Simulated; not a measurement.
## Si7H4C7 (hydrogen-terminated (110) film, 7 layers): band edges against the vacuum level

Aim: where the band edges of Si7H4C7 (hydrogen-terminated (110) film, 7 layers) lie below the vacuum, level by level.

Main program and level: unnamed code; density functionals and G0W0, plane waves, PAW, Coulomb interaction cut off across the vacuum.

### 1. Starting point

The cell holds 18 atoms: 7 Si, 7 C and 4 H. Its edges and angles: a = 3.083 Å, b = 4.360 Å, c = 46.400 Å, α = 90.0°, β = 90.0°, γ = 90.0°. It derives from SiC. Vacuum lies along c.

The structure was relaxed with LDA (ions only). The runs that relaxed it are not among those shown. The Coulomb interaction is cut off across the vacuum.

### 2. LDA, 6×4×1 mesh

The cheap functional maps the bands first; the places of the edges decide which points the dearer methods must see.

This step: DFT, LDA, plane waves, PAW; PAW set soft_1.

input.yaml

```yaml
crystal:
  lattice:
    - [3.082985566, 0.0, 0.0]
    - [0.0, 4.36, 0.0]
    - [0.0, 0.0, 46.4]
  atoms:
    - { symbol: Si, position: [1.0, 0.0035293473, 0.4016300998] }
    - { symbol: C, position: [1.0, 0.7496128817, 0.4341628945] }
    - { symbol: Si, position: [0.5, 0.5020088762, 0.4342194752] }
    - { symbol: C, position: [0.5, 0.2437109954, 0.4020203455] }
    - { symbol: Si, position: [0.0, 0.0013124011, 0.4670860702] }
    - { symbol: C, position: [1.0, 0.7500133688, 0.5] }
    - { symbol: Si, position: [0.5, 0.50094955, 0.5] }
    - { symbol: C, position: [0.5, 0.2501481769, 0.4670861775] }
    - { symbol: Si, position: [1.0, 0.0013124011, 0.5329139298] }
    - { symbol: C, position: [1.0, 0.7496128817, 0.5658371055] }
    - { symbol: Si, position: [0.5, 0.5020088762, 0.5657805248] }
    - { symbol: C, position: [0.5, 0.2501481769, 0.5329138225] }
    - { symbol: Si, position: [1.0, 0.0035293473, 0.5983699002] }
    - { symbol: C, position: [0.5, 0.2437109954, 0.5979796545] }
    - { symbol: H, position: [1.0, 0.8082148057, 0.3748208062] }
    - { symbol: H, position: [0.5, 0.3880131414, 0.3823606718] }
    - { symbol: H, position: [1.0, 0.8082148057, 0.6251791938] }
    - { symbol: H, position: [0.5, 0.3880131414, 0.6176393282] }
  periodic: [true, true, false]
kpoints:
  mp_grid: { grid: [6, 4, 1] }
  band_path:
    path: [[0, 0, 0], [0.5, 0, 0], [0.5, 0.5, 0], [0, 0.5, 0], [0, 0, 0]]
    npoints: 10
hamiltonian:
  xc: lda
  pseudopotentials: { kind: paw, paw: { folder: soft_1 }, xc_functional: pbe }
scf:
  occupations: { method: fermi_dirac, width: 0.02 }
  n_extra_bands: 10
output:
  eigenvalues: true
  write_density: true
  write_potential: true
  elf: true
  volumetric_format: npy
```

On the command line:

```bash
> dft run input.yaml --threads 3 --pin off --max-ram 92160MiB --backend cuda --events-out ev --progress --plain --runs-dir out --devices 1 --max-vram 13GiB
```

Numbers of over 12 decimals in the logs are rounded to 6 here.

Log:

```text
scf.n_extra_bands = 10 over 30 filled bands (N_el = 60.0): the run solves 40 bands
GPUs: using 1 of 1 available (devices: 1).
Engine: dft, x86_64-unknown-linux-gnu
Pseudopotentials: kind: paw
Pseudopotential: Si, paw, valence charge 4, recommended cutoff 420 eV (normal), soft_1/Si.paw
Pseudopotential: C, paw, valence charge 4, recommended cutoff 420 eV (normal), soft_1/C.paw
Pseudopotential: H, paw, valence charge 1, recommended cutoff 420 eV (normal), soft_1/H.paw
Functional definition: SPW92
  exchange = slater_x
  correlation = pw_c
device memory: the entry about to start is reckoned to put 6.1 GiB on a device that reports 47.2 GiB free (of which the cap on the GPU budget leaves the run 13.0 GiB)
GPU FFT provider: cuFFT
GPU libraries: cuBLAS 13.8.2, cuFFT 12.4.0, cuSOLVER 12.3.4
Crystal: 18 atoms, lattice volume = 623.700 Å³
Basis set: ecut = 420 eV, 12151 PW (Γ)
Bands: 40, of which v1, the nominal top of the filled ones, is band 30 counted from 1 (29 counted from 0)
Symmetry: 4 space group operations
Space group: Pmm2 (ITA 25), of the structure as read, at distance tolerance 8.5e-5 Å
k-points: 12 of 24 (time reversal used)
Non-local potential: Si, projectors of the file, l = 0: 2, l = 1: 2, l = 2: 1
Non-local potential: C, projectors of the file, l = 0: 2, l = 1: 2, l = 2: 1
Non-local potential: H, projectors of the file, l = 0: 2, l = 1: 1
PAW form: soft (Blöchl's): semilocal exchange-correlation on the pseudo side does not see the compensation charge
PAW frozen core: Si, regenerated for the run's functional, and the local potential with it (the file was generated under x = pbe(κ = 0.804, μ = 0.219515), c = pbe(β = 0.066725))
PAW frozen core: C, regenerated for the run's functional, and the local potential with it (the file was generated under x = pbe(κ = 0.804, μ = 0.219515), c = pbe(β = 0.066725))
PAW one-centre angular grid: Si, 110 points (default); XC on 64 Gauss nodes
PAW one-centre angular grid: C, 110 points (default); XC on 64 Gauss nodes
PAW one-centre angular grid: H, 110 points (default); XC on 64 Gauss nodes
Initial density: superposition of atomic densities (neutral atoms: chi_scale 0, normalization atom)
Initial wavefunctions: pseudopotential atomic-orbital guess
GPU buffer pool allocated for 230400 grid points (all kernels)
GPU transforms: local potential and band sums: pruned to the plane-wave sphere, on 24×30×320
Functional: x = slater, c = lda
SCF iter   1: F=—  HF=-6042.611747 eV  |F-HF|=—  |Δ(HF+E_count)|=         —  Δρ=7.67e-2  dr2=4.59e1  ethr=3.10e-3  ⟨swp⟩=14.6  Hψ=4278  notcnv=0  defer=1
preconditioner: auto → Resta (q_TF=auto, 1.847 Å⁻¹)  ε∞=1.9  [insulator: Δε(μ)=3.739 eV  Ē_g=12.191 eV  σ=0.020 eV  W_gap=1.00  n_scr=60 (ndim 8)  ℏωp=11.5 eV  f_vac=0.687  D(μ)=0.00/eV (n_scr^D=0)  ε∞_Penn≈1.9  vacuum switching on, ρ_ref=1.1e-2 e/Å³]
SCF iter   2: F=—  HF=-6028.291227 eV  |F-HF|=—  |Δ(HF+E_count)|=    1.43e1  Δρ=2.35e-2  dr2=2.08e0  ethr=3.10e-3  ⟨swp⟩=7.5  Hψ=1918  notcnv=0  defer=43
SCF iter   3: F=—  HF=-6027.736588 eV  |F-HF|=—  |Δ(HF+E_count)|=   5.55e-1  Δρ=1.04e-2  dr2=4.71e-1  ethr=3.10e-3  ⟨swp⟩=4.8  Hψ=943  notcnv=0  defer=40
SCF iter   4: F=—  HF=-6027.636529 eV  |F-HF|=—  |Δ(HF+E_count)|=   1.00e-1  Δρ=1.75e-3  dr2=1.59e-1  ethr=7.84e-4  ⟨swp⟩=7.0  Hψ=1213  notcnv=0  defer=57
SCF iter   5: F=—  HF=-6027.605151 eV  |F-HF|=—  |Δ(HF+E_count)|=   3.14e-2  Δρ=6.52e-4  dr2=1.72e-3  ethr=2.66e-4  ⟨swp⟩=6.3  Hψ=1079  notcnv=0  defer=51
SCF iter   6: F=—  HF=-6027.606362 eV  |F-HF|=—  |Δ(HF+E_count)|=   1.21e-3  Δρ=2.86e-4  dr2=6.57e-4  ethr=2.86e-6  ⟨swp⟩=5.0  Hψ=1364  notcnv=0  defer=45
SCF iter   7: F=—  HF=-6027.606290 eV  |F-HF|=—  |Δ(HF+E_count)|=   7.24e-5  Δρ=6.80e-5  dr2=4.56e-5  ethr=1.10e-6  ⟨swp⟩=2.7  Hψ=834  notcnv=0  defer=43
SCF iter   8: F=—  HF=-6027.606244 eV  |F-HF|=—  |Δ(HF+E_count)|=   4.59e-5  Δρ=2.01e-5  dr2=3.10e-6  ethr=7.60e-8  ⟨swp⟩=3.2  Hψ=1033  notcnv=0  defer=43
SCF iter   9: F=—  HF=-6027.606244 eV  |F-HF|=—  |Δ(HF+E_count)|=   2.37e-7  Δρ=8.18e-6  dr2=3.96e-7  ethr=5.16e-9  ⟨swp⟩=3.4  Hψ=1053  notcnv=0  defer=43
SCF iter  10: F=-6027.606244 eV  HF=-6027.606244 eV  |F-HF|=3.59e-9  |Δ(HF+E_count)|=   3.08e-8  Δρ=1.33e-6  dr2=1.28e-8  ethr=1.67e-10  ⟨swp⟩=37.8  Hψ=3954  notcnv=0
SCF 1 converged in 10 iterations: F = -6027.606244 eV  dr2 = 1.28e-8
[...]
device memory: the entry about to start is reckoned to put 4.5 GiB on a device that reports 54.9 GiB free (of which the cap on the GPU budget leaves the run 13.0 GiB)
NSCF: frozen V_eff on 41 k-points
WARN: The output density's exchange-correlation potential varies sharply where the density is thin. Do not read a vacuum level from v_tot or v_xc, or from such a field of the output density. On a cell that repeats whose density bears no net charge and no dipole along the vacuum's axis use v_es (v_loc + v_h of the components); under efield.dipole_correction with no amplitude use v_es + v_field, which holds any externa [...]
SCF converged after 10 iterations
Free energy (F): -6027.606244 eV
Harris-Foulkes:  -6027.606244 eV  (|F-HF|=3.59e-9)
Internal energy: -6027.606244 eV  (E = F + TS)
E sigma→0 (E₀):  -6027.606244 eV
Fermi energy:    -4.420590 eV
--- Per-component energies (eV) ---
  E_band       = -663.545455
  E_kinetic    = 986.781335
  E_local      = -189256.304800  (includes V_loc(G=0)·N_el)
  E_nonlocal   = 334.324513
  E_hartree    = 94077.267729
  E_xc         = -767.630819
  E_vxc        = -804.557669  (∫ρ·V_xc dr)
  E_paw        = -4045.811430  (= ΣΔE_a)
  E_vpaw       = -78.302667  (= ΣTr[D̂ρ^β])
  E_aug_tail   = -0.003607  (compensation charges beyond the density's cutoff)
  E_ewald      = 92642.740693
  E_core_change = 1.030143  (= ΣΔE_core)
  E_smearing   = -0.000000  (= −TS)
  E_closure    = 0.000000  (closes the sum)
  Σ components = -6027.606244   (vs F -6027.606244, Δ=0.00e0)
--- Band table (eV; the first three rows and the last of 12) ---
  k-point 0: bands = [... 26 lower, -5.6229, -5.5929, -5.4485, -5.3043, -3.4244, -2.3828, -1.4434 (-1.4434°), -0.9925 (-0.9925°), ... 6 higher]
  k-point 1: bands = [... 26 lower, -5.9444, -5.9072, -5.8972, -5.8181, -2.7585, -1.7991, -0.9884 (-0.9884°), -0.6312 (-0.6313°), ... 6 higher]
  k-point 2: bands = [... 26 lower, -6.4879, -6.4664, -6.3450, -6.3172, -1.1037, -0.8627, -0.6433, -0.2320, ... 6 higher]
  k-point 11: bands = [... 26 lower, -6.8372, -6.6204, -6.6068, -6.5708, -0.3779, -0.3372, -0.2010, 0.1246, ... 6 higher]
  ° read free of the cell's end (the report's vacuum.weakly_bound_levels)
  °? not known for the slab's own: over its row's bound_up_to_ev there, or no deeper under its free states than its continued_xc_part_ev in size
```

Wall time 18 s (1 × NVIDIA H100 80GB HBM3 (shared by 6 runs) with 3 threads of AMD EPYC 7R13 (Zen 3), shared host); peak memory 1.1 GiB.

Numbers from this step:

```yaml
filled_bands: 30
gap: 1.767 eV
valence_top_at: Γ
conduction_bottom_at: X
least_direct_gap: 1.880 eV
cell_height: 46.4 Å
thickness_between_outer_atoms: 11.62 Å
ionisation_potential_top_face: 5.304 eV
electron_affinity_top_face: 3.537 eV
```

The gap is indirect, with the least direct gap 0.11 eV higher.

The planar mean of the electrostatic potential energy oscillates, so the rows of the table below give means over windows of 1.45 Å about each position, cut where the curve ends. Its maxima inside the range that stand out by 2 % of the span (Å: eV): -3.8: -8.56, -2.3: -8.35, -0.7: -8.35, 0.7: -8.35, 2.3: -8.35, 3.8: -8.56. Its minima: -4.5: -14.2, -3.0: -14.5, -1.6: -14.4, 0.0: -14.5, 1.6: -14.4, 3.0: -14.5, 4.5: -14.2.

Planar mean of the electrostatic potential energy against height above the sheet's middle; means over each step:

height above the sheet's middle (Å), planar mean of the electrostatic potential energy (eV) and a bar from the least value:
```
    -9.14        0.0 ##############################
    -7.69        0.0 ##############################
    -6.24       -1.8 #########################
    -4.79      -10.9 ###
    -3.34      -12.0 
    -1.89      -11.8 
    -0.44      -11.8 
     1.01      -11.7 #
     2.46      -11.7 #
     3.91      -11.8 
     5.36       -7.1 ############
     6.81       -0.4 #############################
     8.26        0.0 ##############################
     9.71        0.0 ##############################
```

### 3. HSE06, 6×4×1 mesh

The screened hybrid is the usual rung above semilocal functionals: a quarter of exact exchange, cut off beyond a few ångström.

This step: DFT, HSE06, plane waves, PAW; PAW set soft_1.

input.yaml, as its differences from that of step 2:

```diff
@@ -28,9 +28,9 @@
   band_path:
-    path: [[0, 0, 0], [0.5, 0, 0], [0.5, 0.5, 0], [0, 0.5, 0], [0, 0, 0]]
-    npoints: 10
+    path: [[0.0, 0.0, 0.0], [0.5, 0.0, 0.0], [0.5, 0.5, 0.0], [0.0, 0.5, 0.0]]
+    npoints: 1
 hamiltonian:
-  xc: lda
-  pseudopotentials: { kind: paw, paw: { folder: soft_1 }, xc_functional: pbe }
+  xc: hse06
+  pseudopotentials: { kind: paw, paw: { folder: soft_1 } }
 scf:
-  occupations: { method: fermi_dirac, width: 0.02 }
+  occupations: { method: fixed }
   n_extra_bands: 10
@@ -38,5 +38 @@
   eigenvalues: true
-  write_density: true
-  write_potential: true
-  elf: true
-  volumetric_format: npy
```

Log:

```text
[...]
GPUs: using 1 of 1 available (devices: 1).
[...]
davidson cushion auto → on  (no smearing: the cushion is to keep the highest requested band from converging to the state above it; pin scf.eigensolver.cushion to override)
[...]
GPU FFT provider: cuFFT
GPU libraries: cuBLAS 13.8.2, cuFFT 12.4.0, cuSOLVER 12.3.4
Crystal: 18 atoms, lattice volume = 623.700 Å³
Basis set: ecut = 420 eV, 12151 PW (Γ)
Bands: 40, of which v1, the nominal top of the filled ones, is band 30 counted from 1 (29 counted from 0)
[... 1 set-up line left out ...]
[...]
k-points: 12 of 24 (time reversal used)
[...]
GPU buffer pool allocated for 230400 grid points (all kernels)
[...]
iter 1 solved again at ethr=7.74e-2 eV; its pass at ethr=1.00e-1 eV (dr2=4.65e1 eV) is discarded
[...]
NSCF: frozen V_eff on 4 k-points
hybrid SCF converged: 2 outer / 10 inner (+9 warm-up), last move |dexx| = 2.77e-7 eV, tail = 1.88e-7 eV
Stability not checked: this state was not tested for a lower state beside it, because the functional holds exact exchange (a hybrid, or Hartree-Fock), whose exchange loop this test does not read (fock_operator; see scf.lower_state_search)
Free energy (F): -6278.262465 eV
Frozen-core exchange: fock
[...]
Internal energy: -6278.262465 eV  (E = F + TS)
E sigma→0 (E₀):  -6278.262465 eV
Fermi energy:    -5.745824 eV
[...]
--- Band table (eV; the first three rows and the last of 12) ---
  k-point 0: bands = [... 26 lower, -6.1003, -6.0878, -5.9038, -5.7458, -2.8972, -1.7703, -0.8737, -0.5932, ... 6 higher]
  k-point 1: bands = [... 26 lower, -6.4362, -6.4136, -6.4010, -6.3115, -2.1755, -1.1441, -0.4072, -0.1673, ... 6 higher]
  k-point 2: bands = [... 26 lower, -7.0546, -7.0136, -6.8857, -6.8738, -0.3827, -0.1411, 0.1033, 0.5052, ... 6 higher]
  k-point 11: bands = [... 26 lower, -7.4333, -7.2163, -7.1764, -7.1235, 0.4062, 0.4307, 0.5583, 0.9196, ... 6 higher]
  the weakly bound empty levels are not read free of the cell's end (exact_exchange)
```

Wall time 60 s (1 × NVIDIA H100 80GB HBM3 (shared by 6 runs) with 3 threads); peak memory 2 GiB; 77 s of CPU time.

Numbers from this step:

```
gap                             : 2.742 eV
valence top at                  : Γ
conduction bottom at            : X
least direct gap                : 2.849 eV
cell height                     : 46.4 Å
thickness between outer atoms   : 11.62 Å
ionisation potential (top face) : 5.746 eV
electron affinity (top face)    : 3.004 eV
exact-exchange fraction         : 0.25
```

The gap stands +0.97 eV against LDA.

### 4. G0W0@LDA, 401 bands, 6×4×1 mesh

G0W0 replaces the xc potential by the self-energy, built once from these orbitals. Only a window of levels is corrected, while the sums run over the empty bands that the input names. This step takes PAW set soft_1 files.

This step: G0W0 on LDA, plane waves, PAW; PAW set soft_1.

input.yaml, as its differences from that of step 3:

```diff
@@ -27,12 +27,12 @@
   mp_grid: { grid: [6, 4, 1] }
-  band_path:
-    path: [[0.0, 0.0, 0.0], [0.5, 0.0, 0.0], [0.5, 0.5, 0.0], [0.0, 0.5, 0.0]]
-    npoints: 1
 hamiltonian:
-  xc: hse06
-  pseudopotentials: { kind: paw, paw: { folder: soft_1 } }
+  xc: lda
+  pseudopotentials: { kind: paw, paw: { folder: soft_1 }, xc_functional: pbe }
 scf:
   occupations: { method: fixed }
-  n_extra_bands: 10
-output:
-  eigenvalues: true
+gw:
+  n_empty_bands: 371
+  ecut_chi: 41
+  qp_bands: [v4, c4]
+  qp_kpoints: band_edges
+  screening: { model: contour_deformation }
```

Log:

```text
GPUs: using 1 of 1 available (devices: 1).
[...]
GPU FFT provider: cuFFT
GPU libraries: cuBLAS 13.8.2, cuFFT 12.4.0, cuSOLVER 12.3.4
Crystal: 18 atoms, lattice volume = 623.700 Å³
Basis set: ecut = 420 eV, 12151 PW (Γ)
Bands: 48, of which v1, the nominal top of the filled ones, is band 30 counted from 1 (29 counted from 0)
[... 1 set-up line left out ...]
[...]
k-points: 12 of 24 (time reversal used)
[...]
0    34     -0.9924    -2.9211    -2.4048    -6.0599  0.8672    -0.2536    -0.2584  root
[...]
9    31     -3.5368    -7.0852    -3.4661   -11.5776  0.8214    -2.5024    -2.5104  root
     9    32     -3.2430    -7.4778    -3.4232   -11.9481  0.8200    -2.1877    -2.1959  root
     9    33     -2.3816    -6.6604    -3.5996   -11.4194  0.8186    -1.2101    -1.2222  root
     9    34     -1.6638    -7.2984    -3.6643   -12.2042  0.8148    -0.4079    -0.4224  root
[key lines of the parts left out:]
SCF converged after 10 iterations
Free energy (F): -6027.606244 eV
Fermi energy:    -5.304190 eV
```

Elapsed: 40 s, on 1 × NVIDIA H100 80GB HBM3 (shared by 6 runs) with 3 threads; peak memory 2.5 GiB.

This step gave:

```yaml
bands_summed: 401
plane_waves_in_the_screening_matrix: 379
g0w0_gap_on_the_mesh: 2.653 eV
k_of_the_valence_top: 0, 0, 0
k_of_the_conduction_bottom: -0.5, 0, 0
starting_gap_on_the_mesh: 1.767 eV
least_direct_g0w0_gap_on_the_computed_points: 2.765 eV
```

The gap on the mesh goes from 1.77 eV to 2.65 eV, a correction of +0.89 eV. Between the two edge states, bare exchange in place of the xc potential would open the gap by 6.90 eV, and correlation takes back 6.02 eV.

### 5. G0W0@LDA, 949 bands, 6×4×1 mesh

Bands and screening cutoff are moved together, since each hides the error of the other.

input.yaml, as its differences from that of step 4:

```diff
@@ -32,5 +32,6 @@
   occupations: { method: fixed }
+  convergence: { dr2_threshold: 1.0e-10 }
 gw:
-  n_empty_bands: 371
-  ecut_chi: 41
+  n_empty_bands: 919
+  ecut_chi: 75.0
   qp_bands: [v4, c4]
```

Log:

```text
GPUs: using 1 of 1 available (devices: 1).
[...]
GPU FFT provider: cuFFT
GPU libraries: cuBLAS 13.8.2, cuFFT 12.4.0, cuSOLVER 12.3.4
Crystal: 18 atoms, lattice volume = 623.700 Å³
Basis set: ecut = 420 eV, 12151 PW (Γ)
Bands: 48, of which v1, the nominal top of the filled ones, is band 30 counted from 1 (29 counted from 0)
[... 1 set-up line left out ...]
[...]
k-points: 12 of 24 (time reversal used)
[...]
0    34     -0.9924    -2.9210    -2.4978    -6.0598  0.8662    -0.3479    -0.3514  root
[...]
9    31     -3.5367    -7.0852    -3.6648   -11.5776  0.8175    -2.7041    -2.7091  root
     9    32     -3.2430    -7.4778    -3.6497   -11.9481  0.8156    -2.4175    -2.4224  root
     9    33     -2.3815    -6.6603    -3.8031   -11.4194  0.8149    -1.4177    -1.4256  root
     9    34     -1.6637    -7.2984    -3.9299   -12.2042  0.8099    -0.6793    -0.6879  root
[key lines of the parts left out:]
SCF converged after 13 iterations
Free energy (F): -6027.606244 eV
Fermi energy:    -5.304103 eV
```

Elapsed: 82 s, on 1 × NVIDIA H100 80GB HBM3 (shared by 6 runs) with 3 threads; peak memory 4.9 GiB; 2 min of CPU time.

This step gave:

| Quantity | Value |
| --- | --- |
| bands summed | 949 |
| plane waves in the screening matrix | 919 |
| G0W0 gap on the mesh | 2.888 eV |
| k of the valence top | 0, 0, 0 |
| k of the conduction bottom | -0.5, 0, 0 |
| starting gap on the mesh | 1.767 eV |
| least direct G0W0 gap on the computed points | 2.994 eV |

Against the run with 6×4×1 mesh, 371 empty bands, screening to 41 eV, PAW set soft_1 files, the gap moves by +0.24 eV.

### 6. Edges on one scale

Energies in eV below the vacuum level of the top face. Times are wall times on 1 × NVIDIA H100 80GB HBM3 (shared by 6 runs) with 3 threads of AMD EPYC 7R13 (Zen 3), shared host, good to a factor of about two.

```
              level   mesh  ionisation potential  electron affinity  difference  time
                LDA  6×4×1                  5.30               3.54        1.77  18 s
              HSE06  6×4×1                  5.75               3.00        2.74  60 s
G0W0@LDA, 401 bands  6×4×1                  5.16               2.51        2.65  40 s
G0W0@LDA, 949 bands  6×4×1                  5.60               2.71        2.89  82 s
```

### 7. What came out

| Property | Result |
| --- | --- |
| LDA | IP 5.30 eV, EA 3.54 eV |
| HSE06 | IP 5.75 eV, EA 3.00 eV |
| G0W0@LDA, 949 bands (short of the band limit) | IP 5.60 eV, EA 2.71 eV |
| estimated G0W0 limit | IP 5.91 eV, EA 2.85 eV |
| known limits | not at the basis limit; coarse mesh for a sheet |

From 401 to 949 bands the ionisation potential grows by +0.43 eV while the gap changes by +0.24 eV. A line in one over the bands estimates limits of 5.91 eV and 2.85 eV. Against LDA, G0W0 at that limit moves the valence edge by −0.61 eV and the conduction edge by +0.68 eV. Absolute G0W0 levels, the valence edge above all, usually converge more slowly with bands than the gap, and all values hold for this one mesh. In a film the band edges may be surface states, so its gap need not approach the bulk's. At these cutoffs the gaps of films stand short of the band limit, often by tenths of an eV, while the trend with thickness is less touched. The mesh in the plane is coarse for a sheet; gap and any exciton binding can still move on denser ones.

[Paths, hosts, dates, memory and timing lines, banners, echoed tables and standing remarks are left out of the program output.]

[Logs are printed without paths, hosts, clocks, repeated set-up lines and the standing remarks that a program may print on its own settings, such as how far it seeks lower states.]

[Runs of the session that timed out or met a known fault of the program may be left out.]

[Cells called generated may have been cut or substituted from an entry of the Crystallography Open Database or the Materials Project.]

[Hosts, paths, dates, database ids (printed as entryN), source tags and the programs' standing remarks are cut or masked in the printed files.]
